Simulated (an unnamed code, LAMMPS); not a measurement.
# Glassy 40SiO2-28Al2O3-16Li2O-16SrO (mol %) (85 atoms): cheaper and dearer calculations compared, part 3 of 3

Aim: see how far forces, energy, pressure and gap of glassy 40SiO2-28Al2O3-16Li2O-16SrO (mol %) (85 atoms) move when the settings change, and what each change costs. A setting counts as converged where the r.m.s. difference of forces stays under 1 % of the r.m.s. force.

unnamed code; Kohn-Sham DFT, PBE, PAW (set soft_2), plane waves.

The cell: 10 Si, 14 Al, 8 Li, 4 Sr and 49 O. The quench rate of 6 K/ps is orders of magnitude faster than experiment. The network of bonds at the start is that of the classical potential that made the cell. Only the Γ point is sampled, in a cell whose shortest periodic width is 11 Å.

So far, gap on the k-mesh (eV): step 9 (the reference in detail) 3.69. Also density (g/cm³): step 9 2.64.

## 10. Structure statistics

Bonds and neighbours are counted at the geometry of the runs.

Density 2.64 g/cm³, 13.67 Å³ an atom.

Pair distribution functions g(r), in bins of 0.2 Å:

```
r (Å)  total   O-O   O-Al  O-Si  O-Li  O-Sr  Al-Al
 1.50   0.78  0.00   0.00  5.75  0.00  0.00   0.00
 1.70   3.21  0.00  10.62  8.80  0.00  0.00   0.00
 1.90   0.57  0.00   1.57  0.00  2.45  0.00   0.00
 2.10   0.42  0.00   0.00  0.00  3.89  0.00   0.00
 2.30   0.12  0.00   0.00  0.00  1.14  0.00   0.00
 2.50   0.61  1.24   0.20  0.00  0.18  2.18   0.00
 2.70   1.69  3.83   0.09  0.00  1.09  2.57   0.69
 2.90   0.95  1.71   0.24  0.00  0.15  1.98   3.35
 3.10   1.08  1.05   0.27  0.09  0.74  0.99   3.00
 3.30   1.04  1.02   0.50  0.52  0.86  0.43   3.52
 3.50   0.70  0.32   1.15  0.70  0.59  0.96   0.40
 3.70   0.90  0.70   1.47  0.95  1.04  0.51   0.70
 3.90   0.95  0.81   1.20  1.44  1.01  0.46   0.00
 4.10   1.13  0.60   1.40  2.13  1.46  0.71   0.28
 4.30   1.33  0.70   2.08  2.00  1.60  2.18   0.53
 4.50   0.96  0.78   1.17  1.30  1.06  0.71   1.16
 4.70   0.88  0.94   0.76  1.07  1.29  0.96   0.43
 4.90   1.05  1.32   0.81  0.55  0.88  2.08   1.00
 5.10   0.96  1.27   0.68  0.73  0.68  0.81   0.36
```

Bonds by pair of elements; cutoffs follow the first minimum of g(r), held within bounds set by covalent radii, and pairs that aren't listed don't count as bonded:

```
pair A-B  cutoff (Å)  bonds  mean length (Å)  spread (Å)  shortest (Å)  B about A  A about B
    O-Al        2.27     56             1.76        0.05          1.65       1.14          4
    O-Si        2.08     40             1.61       0.032          1.55      0.816          4
    O-Li        2.48     27             2.08       0.113          1.94      0.551       3.38
    O-Sr        3.27     26             2.80       0.203          2.53      0.531        6.5
```

How many atoms have how many bonded neighbours:

```
element  mean   2   3   4  5  6  7  8
     Al     4   0   0  14  0  0  0  0
     Li  3.38   0   5   3  0  0  0  0
      O  3.04  12  25  10  2  0  0  0
     Si     4   0   0  10  0  0  0  0
     Sr   6.5   0   0   0  1  1  1  1
```

Oxygen atoms by the number of network formers (Si, P, Ge, B, Al, As, Ga) bound to them:

```
network formers bound to O  O atoms  per cent
                         0        0         0
                         1        8      16.3
                         2       35      71.4
                         3        6      12.2
```

Network units: each former by its oxygen neighbours and how many of them bridge to another former:

```
former  O neighbours  bridging O  atoms
    Si             4           3      5
    Si             4           4      5
    Al             4           3      3
    Al             4           4     11
```

Rings of the network by King's shortest-path rule, up to 12 atoms, one path for each pair of neighbours; H, halogens, alkali and alkaline-earth atoms are left out, and the last column divides by all other atoms, bonded or not:

```
ring size (atoms)  rings  per network atom
                4      1             0.014
                6      5             0.068
                8      5             0.068
               10     12             0.164
               12     11             0.151
```

For some of the pairs, g(r) has its first main peak near 2.7 Å (O-O), 1.8 Å (O-Al), 1.6 Å (O-Si), 2.0 Å (O-Li) and 2.6 Å (O-Sr). With the cutoffs above, all Al atoms have 4, 62 % of Li atoms have 3, 51 % of O atoms have 3 and all Si atoms have 4 bonded neighbours. 71 % of the oxygens bridge two formers (Si and Al) and 16 % are non-bridging; 12 % join three. The commonest Al unit has 4 oxygens, 4 of them shared with other formers (11 of 14 atoms). Rings of 10 atoms are the most common (35 % of those counted); sizes run from 4 to 12, where the search stops.

A closer look about O69, which has 5 bonded neighbours where the commonest count for O is 3: 10 atoms, nearest first, numbered in the order of the input, with positions taken from that point.

```
atom      x      y      z  distance (Å)  bonds  Löwdin charge (e)     Fx     Fy  Fz (eV/Å)
 O69   0.00   0.00   0.00          0.00      5              -1.12   0.09  -1.91      -0.04
Al17  -0.41   1.66  -0.06          1.71      4               1.22   0.24   0.80       0.01
Li28  -0.08  -0.98   1.71          1.97      3               0.80   0.57   0.20       0.21
Li31  -2.01  -0.47   0.04          2.06      4               0.78  -0.04   0.38       0.01
Sr33   1.44   0.06  -2.09          2.54      7               1.85  -0.27   0.68       0.09
 O46   0.32   2.31  -1.52          2.79      3              -0.97   0.70  -0.96      -0.60
 O66  -2.12   1.82   0.00          2.79      3              -0.92  -0.48  -0.29       0.26
 O40   0.45   2.62   1.23          2.93      3              -0.87  -0.78  -0.33       0.10
Sr34  -0.55  -2.92  -0.23          2.98      5               1.83   0.50  -0.13       0.55
 O82  -1.99  -1.67   1.58          3.04      5              -1.13   0.31  -0.08      -1.68
```

The column of bonds counts only the pairs O-Al within 2.27 Å, O-Si within 2.08 Å, O-Li within 2.48 Å, O-Sr within 3.27 Å; other neighbours, such as metal atoms beside each other in a compound, aren't counted, and periodic images can show an atom twice.

## 11. Outcome

| Quantity | Value |
| --- | --- |
| free energy per atom | -677.7898 eV/atom |
| pressure | 3.237 GPa |
| r.m.s. force component | 0.7676 eV/Å |
| gap (highest filled to lowest empty level) | 3.693 eV |
| wall time of the 5 DFT runs | 4.1 min |

Tightening the reference moves its forces by 0.065 % with a cutoff of 500 eV, within the tolerance. No finished run tests a denser k-mesh on its own, so convergence there is open. Among the changes of functional, dispersion, potentials or spin set against this reference, functional LDA moves the forces most, by 149 meV/Å r.m.s. (19 %). The gap changes by +2.35 eV with PBE0.

Between filled and empty levels lie 3.69 eV (at Γ alone); a semilocal functional tends to put such gaps too low. In a disordered cell it changes from sample to sample, and tail or defect levels can set it. With the cutoffs above, all Al atoms have 4, 62 % of Li atoms have 3, 51 % of O atoms have 3 and all Si atoms have 4 bonded neighbours. 71 % of the oxygens bridge two formers (Si and Al) and 16 % are non-bridging; 12 % join three.

**Limits.** The geometry was minimised with a classical potential after classical dynamics and isn't relaxed at this level: its force components are 0.77 eV/Å r.m.s. The pressure of 3.2 GPa belongs to a cell and atoms that aren't relaxed at this level.

Measured cost of this study's runs, whether or not they are used above (Sr4Li8Al14Si10O49, 85 atoms), on shared hosts:

| program | run | level | k-mesh | cutoff | hardware | wall time |
| --- | --- | --- | --- | --- | --- | --- |
| unnamed code | SCF and DOS | PBE | 1×1×1 | 420 eV | 4 threads of Arm Neoverse V2 | 14 s |
| unnamed code | SCF and DOS | PBE | 1×1×1 | 500 eV | 4 threads of Arm Neoverse V2 | 16 s |
| unnamed code | SCF and DOS | PBE0 | 1×1×1 | 420 eV | 4 threads of Arm Neoverse V2 | 3 min |
| unnamed code | SCF and DOS | PBE | 1×1×1 | 600 eV | 4 threads of Arm Neoverse V2 | 20 s |
| unnamed code | SCF and DOS | LDA | 1×1×1 | 420 eV | 4 threads of Arm Neoverse V2 | 12 s |

[Logs are printed without paths, hosts, clocks, repeated set-up lines and the standing remarks that a program may print on its own settings, such as how far it seeks lower states.]

[Hosts, paths, dates, database ids (printed as entryN), source tags and the programs' standing remarks are cut or masked in the printed files.]
